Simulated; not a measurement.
# Stack of 1T-HgClBr under 1T-NiS2, shifted by two thirds of the diagonal in a perpendicular field, part 3 of 3

Aim: how the stack of 1T-HgClBr under 1T-NiS2, shifted by two thirds of the diagonal screens a field along its normal, and what the field does to its bands. A positive field points along +c.

Plane-wave DFT, PBE-D3(BJ), built-in PAW.

So far, gap along the path (eV): step 3 (single point, field 0, start network) 0.337; step 5 (field -0.1 V/Å) 0.337; step 6 (field 0.2 V/Å) 0.339; step 7 (field -0.2 V/Å) 0.336; step 8 (field 0.35 V/Å) 0.341.

## (9) Response, atoms held

This step: plane-wave DFT, PBE-D3(BJ), built-in PAW; response to a field along the normal, atoms held.

The dipoles give the slope, and the difference of two potentials shows where the field is screened.

Numbers from this step:

- equivalent conductor thickness p/(ε₀AE): 10.05 Å
- distance between the outer atoms: 9.164 Å

The dipole of the cell by applied field:

| applied field (V/Å) | dipole of the cell (e·Å) |
| --- | --- |
| -0.200 | -0.143 |
| -0.100 | -0.0835 |
| 0.000 | -0.0234 |
| 0.100 | 0.0369 |
| 0.200 | 0.0975 |
| 0.350 | 0.189 |

Local field over the applied field, running mean. From the potentials at -0.1 and 0.1 V/Å; running mean over 2.5 Å. Local field over applied field against z:

z (Å), local field over applied field and a bar:
```
      4.5      0.999 ##############################
      5.0      0.997 ##############################
      5.5      0.992 ##############################
      6.0      0.974 #############################
      6.5      0.927 ############################
      7.0      0.823 #########################
      7.5      0.662 ####################
      8.0      0.484 ##############
      8.5      0.309 #########
      9.0      0.170 ####
      9.5      0.097 ##
     10.0      0.084 ##
     10.5      0.086 ##
     11.0      0.089 ##
     11.5      0.089 ##
     12.0      0.094 ##
     12.5      0.133 ###
     13.0      0.206 #####
     13.5      0.284 ########
     14.0      0.332 #########
     14.5      0.332 #########
     15.0      0.281 ########
     15.5      0.193 #####
     16.0      0.103 ##
     16.5      0.045 
     17.0      0.032 
     17.5      0.051 #
     18.0      0.125 ###
     18.5      0.262 #######
     19.0      0.433 ############
     19.5      0.608 ##################
     20.0      0.773 #######################
     20.5      0.894 ###########################
     21.0      0.957 #############################
     21.5      0.984 ##############################
     22.0      0.994 ##############################
     22.5      0.998 ##############################
     23.0      0.999 ##############################
```

Electrons, planar mean, per unit field. Induced electron density against z:

z (Å), induced electron density (e/Å³ per V/Å) and a bar from the least value:
```
        5    0.00001 ##############
        6    0.00011 ###############
        7    0.00098 ##################
        8    0.00388 ##############################
        9    0.00038 ################
       10   -0.00080 ###########
       11    0.00030 ###############
       12    0.00014 ###############
       13   -0.00153 ########
       14   -0.00071 ###########
       15    0.00214 #######################
       16    0.00039 ################
       17    0.00011 ###############
       18   -0.00077 ###########
       19   -0.00353 
       20   -0.00134 #########
       21   -0.00020 #############
       22   -0.00002 ##############
       23    0.00000 ##############
```

The smaller of the gaps on the path and on the k-mesh, counted as 0 under 0.03 eV. Table of gap by applied field:

| applied field (V/Å) | gap (eV) |
| --- | --- |
| -0.200 | 0.336 |
| -0.100 | 0.337 |
| 0.000 | 0.337 |
| 0.100 | 0.338 |
| 0.200 | 0.339 |
| 0.350 | 0.341 |

By hand: between -0.1 and 0.1 V/Å the dipole changes by 0.1203 e·Å, a slope of 0.6017 e·Å²/V. A perfect conductor of thickness t has p = ε₀AEt, so t = 180.95 × 0.6017 / 10.831 = 10.05 Å (e/ε₀ = 180.95 V·Å, A in Å²).

The induced dipole is that of a conductor 10.05 Å thick.

## (10) The same run with other settings

This step: plane-wave DFT, PBE-D3(BJ), built-in PAW.

A run with a changed input: it repeats the earlier run at 0.1 V/Å with kpoints.mp_grid.grid from [18, 18, 1] to [9, 9, 1].

The input, input.yaml:

```yaml
crystal:
  lattice:
    - [3.5364477221, 0.0, 0.0]
    - [-1.768223861, 3.0626535665, 0.0]
    - [0.0, 0.0, 27.163795439]
  atoms:
    - { symbol: Br, position: [0.6666666667, 0.3333333333, 0.3313233609] }
    - { symbol: Hg, position: [0.0, 0.0, 0.4009185597] }
    - { symbol: Cl, position: [0.3333333333, 0.6666666667, 0.4643969197] }
    - { symbol: S, position: [0.3333333333, 0.6666666667, 0.589126762] }
    - { symbol: Ni, position: [0.6666666667, 0.3333333333, 0.628776183] }
    - { symbol: S, position: [0.0, 0.0, 0.6686766391] }
kpoints:
  mp_grid: { grid: [9, 9, 1] }
  band_path:
    path: [[0, 0, 0], [0.5, 0, 0], [0.33333333, 0.33333333, 0], [0, 0, 0]]
    npoints: 16
hamiltonian:
  xc: pbe
  dispersion: d3bj
scf:
  occupations: { method: fermi_dirac, width: 0.02585 }
  convergence: { dr2_threshold: 1.0e-10 }
efield:
  axis: 3
  dipole_correction: true
  ramp_position: 0.954
  ramp_width: 0.0865
  amplitude: 0.1
output:
  write_potential: true
  write_density: true
  volumetric_format: npy
```

On the command line:

```sh
dft run input.yaml --threads 4 --pin off --max-ram 6144MiB --backend cpu --events-out ev --progress --plain --runs-dir out
```

Numbers of over 12 decimals in the logs are rounded to 6 here.

What it wrote:

```text
[...]
Crystal: 6 atoms, lattice volume = 294.209 Å³
Basis set: ecut = 420 eV, 5689 PW (Γ)
Bands: 39, of which v1, the nominal top of the filled ones, is band 32 counted from 1 (31 counted from 0)
Symmetry: 6 space group operations
[...]
k-points: 12 of 81 (time reversal used)
[...]
SCF iter   1: F=—  HF=-25324.136849 eV  |F-HF|=—  |Δ(HF+E_count)|=         —  Δρ=4.46e-2  dr2=9.74e0  ethr=3.10e-3  p=0.067 e·Å  D=4.13e-2 V/Å  ΔV_dip=-1.12 eV  dr2_dipole=6.17e-1  V_vac-E_F(+/−)=7.06/5.77 eV  ⟨swp⟩=10.9  Hψ=2391  notcnv=0
[...]
SCF iter  20: F=-25322.862257 eV  HF=-25322.862257 eV  |F-HF|=3.64e-12  |Δ(HF+E_count)|=  2.76e-10  Δρ=1.21e-7  dr2=3.95e-11  ethr=1.00e-12  p=0.037 e·Å  D=2.26e-2 V/Å  ΔV_dip=-0.61 eV  dr2_dipole=2.39e-19  V_vac-E_F(+/−)=6.24/4.44 eV  ⟨swp⟩=14.8  Hψ=1558  notcnv=0
SCF 1 converged in 20 iterations: F = -25322.862257 eV  dr2 = 3.95e-11
[...]
SCF converged after 20 iterations
Free energy (F): -25322.862257 eV
[...]
Internal energy: -25322.862197 eV  (E = F + TS)
E sigma→0 (E₀):  -25322.862227 eV
Entropy (-TS):   -0.000060 eV (-0.010 meV/atom)
Fermi energy:    0.350232 eV
Dipole field:    D = 0.022630 V/Å  (p = 0.036794 e·Å, saw-weighted, corrected)
Work function:   not extracted (applied field tilts the vacuum); planar V_es + V_field profile in the machine report
[...]
--- Band table (eV; the first three rows and the last of 12) ---
  k-point 0: bands = [... 28 lower, -0.6842, -0.3857, -0.3194, -0.3194, 1.1173, 1.5367, 1.5367, 4.6786, ... 3 higher]
  k-point 1: bands = [... 28 lower, -0.7804, -0.5415, -0.4671, -0.1495, 1.1420, 1.4311, 1.5222, 4.9648, ... 3 higher]
  k-point 2: bands = [... 28 lower, -0.9833, -0.8867, -0.8714, 0.1481, 0.5303, 1.5444, 1.7269, 5.3472, ... 3 higher]
  k-point 11: bands = [... 28 lower, -1.8742, -1.7909, -1.2598, -1.2175, 1.0358, 1.0644, 1.5434, 5.0331, ... 3 higher]
```

Run time: 6.5 s. Hardware: 4 threads of Intel Xeon 6975P-C (Granite Rapids), shared host; peak memory 0.77 GiB; 24 s of CPU time.

| quantity | this run | earlier run | difference |
| --- | --- | --- | --- |
| dipole along the normal (e·Å) | 0.03679 | 0.03686 | -6.6e-5 |
| gap along the path (eV) | 0.3368 | 0.3384 | -0.0016 |
| smallest direct gap along the path (eV) | 0.3748 | 0.3765 | -0.0017 |

Nothing in the table moves by 0.01 in its unit (for the dipole 0.5 % and 5e-5 e·Å). The run took 20 SCF cycles against 16.

The change did no harm here.

## (11) Varying the input

Another changed input: it repeats the earlier run at 0.1 V/Å with scf.occupations.width from 0.02585 removed and scf.occupations.method from fermi_dirac to tetrahedron_uncorrected.

input.yaml, as its differences from that of step 10:

```diff
@@ -13,3 +13,3 @@
 kpoints:
-  mp_grid: { grid: [9, 9, 1] }
+  mp_grid: { grid: [18, 18, 1] }
   band_path:
@@ -21,3 +21,3 @@
 scf:
-  occupations: { method: fermi_dirac, width: 0.02585 }
+  occupations: { method: tetrahedron_uncorrected }
   convergence: { dr2_threshold: 1.0e-10 }
```

What it wrote:

```text
[...]
Crystal: 6 atoms, lattice volume = 294.209 Å³
Basis set: ecut = 420 eV, 5689 PW (Γ)
Bands: 39, of which v1, the nominal top of the filled ones, is band 32 counted from 1 (31 counted from 0)
Symmetry: 6 space group operations
[...]
k-points: 37 of 324 (time reversal used)
[...]
SCF iter   1: F=—  HF=-25324.121189 eV  |F-HF|=—  |Δ(HF+E_count)|=         —  Δρ=4.45e-2  dr2=8.95e0  ethr=3.10e-3  p=0.067 e·Å  D=4.13e-2 V/Å  ΔV_dip=-1.12 eV  dr2_dipole=3.38e-1  V_vac-E_F(+/−)=7.05/5.76 eV  ⟨swp⟩=10.6  Hψ=7412  notcnv=0
[...]
SCF iter  16: F=-25322.863914 eV  HF=-25322.863914 eV  |F-HF|=5.09e-11  |Δ(HF+E_count)|=  1.13e-10  Δρ=6.43e-8  dr2=1.37e-11  ethr=1.00e-12  p=0.037 e·Å  D=2.27e-2 V/Å  ΔV_dip=-0.62 eV  dr2_dipole=4.12e-14  V_vac-E_F(+/−)=6.42/4.62 eV  ⟨swp⟩=10.8  Hψ=5296  notcnv=0
SCF 1 converged in 16 iterations: F = -25322.863914 eV  dr2 = 1.37e-11
[...]
SCF converged after 16 iterations
Stability not checked: this state was not tested for a lower state beside it, because the mixer in use, unlike msr1, does not test its closes by its own steps (another_mixer; see scf.mixing.algorithm and scf.lower_state_search)
Free energy (F): -25322.863914 eV
[...]
Internal energy: -25322.863914 eV  (E = F + TS)
E sigma→0 (E₀):  -25322.863914 eV
Fermi energy:    0.166598 eV
Dipole field:    D = 0.022670 V/Å  (p = 0.036859 e·Å, saw-weighted, corrected)
Work function:   not extracted (applied field tilts the vacuum); planar V_es + V_field profile in the machine report
[...]
--- Band table (eV; the first three rows and the last of 37) ---
  k-point 0: bands = [... 28 lower, -0.6839, -0.3860, -0.3205, -0.3205, 1.1177, 1.5371, 1.5371, 4.6790, ... 3 higher]
  k-point 1: bands = [... 28 lower, -0.7097, -0.4010, -0.3570, -0.3173, 1.2101, 1.4361, 1.5313, 4.7698, ... 3 higher]
  k-point 2: bands = [... 28 lower, -0.7802, -0.5411, -0.4677, -0.1498, 1.1422, 1.4315, 1.5223, 4.9652, ... 3 higher]
  k-point 36: bands = [... 28 lower, -1.8724, -1.7905, -1.2584, -1.2161, 1.0359, 1.0646, 1.5439, 5.0335, ... 3 higher]
```

Wall time 11 s (4 threads); peak memory 0.93 GiB; 43 s of CPU time.

Numbers from this step:

* gap on the k-mesh: 0.3645 eV
* dipole along the normal: 0.03686 e·Å
* gap along the path: 0.3383 eV
* smallest direct gap along the path: 0.3765 eV
* gap, the smaller of path and mesh: 0.3383 eV

Electronic bands along the path, in eV, zero at the Fermi level:

| point | band 29 | band 30 | band 31 | band 32 | band 33 | band 34 | band 35 | band 36 |
| --- | --- | --- | --- | --- | --- | --- | --- | --- |
| Γ | -0.85 | -0.55 | -0.49 | -0.49 | 0.95 | 1.37 | 1.37 | 4.51 |
| halfway | -1.21 | -1.18 | -1.15 | -0.15 | 0.42 | 1.39 | 1.56 | 5.10 |
| M | -1.95 | -1.65 | -1.41 | -1.34 | 0.82 | 1.10 | 1.50 | 3.70 |
| halfway | -2.00 | -1.89 | -1.40 | -1.34 | 0.99 | 1.02 | 1.26 | 4.15 |
| K | -2.04 | -1.96 | -1.43 | -1.38 | 0.87 | 0.90 | 1.38 | 4.87 |
| halfway | -1.60 | -1.40 | -1.21 | -0.15 | 0.79 | 0.87 | 1.64 | 5.35 |
| Γ | -0.85 | -0.55 | -0.49 | -0.49 | 0.95 | 1.37 | 1.37 | 4.51 |

| quantity | this run | earlier run | difference |
| --- | --- | --- | --- |
| dipole along the normal (e·Å) | 0.03686 | 0.03686 | -4.7e-7 |
| gap along the path (eV) | 0.3383 | 0.3384 | -2.8e-5 |
| smallest direct gap along the path (eV) | 0.3765 | 0.3765 | -2.7e-5 |

Nothing in the table moves by 0.01 in its unit (for the dipole 0.5 % and 5e-5 e·Å).

## (12) Outcome

```yaml
gap_without_field: 0.337 eV
ionisation_energy_upper_face: 5.79 eV
electron_affinity_upper_face: 5.45 eV
step_between_the_vacuum_levels: 0.391 eV
equivalent_conductor_thickness_atoms_held: 10.1 Å
```

In words: The induced dipole equals that of a perfect conductor 10.05 Å thick, while the outer atoms lie 9.16 Å apart; an out-of-plane ε follows only once a thickness t is chosen, by 1 − 1/ε = 10.05 Å / t. The two faces differ: the vacuum level above lies 0.39 eV higher than the one below. The gap stays within 0.01 eV of 0.34 eV over the fields run, up to 0.35 V/Å in size. Semilocal functionals give gaps that are too small, and excitons are not included. The main runs have no spin polarisation; a magnetic state could lie lower and would change these results. Spin-orbit coupling is left out, which matters for the bands of elements this heavy.

[Logs are printed without paths, hosts, clocks, repeated set-up lines and the standing remarks that a program may print on its own settings, such as how far it seeks lower states.]

[Hosts, paths, dates, database ids (printed as entryN), source tags and the programs' standing remarks are cut or masked in the printed files.]

[Maps of the electrostatic potential energy from the program leave out the sawtooth potential of an applied field or a dipole correction, so their vacuum need not be flat; planar profiles and work functions include it.]
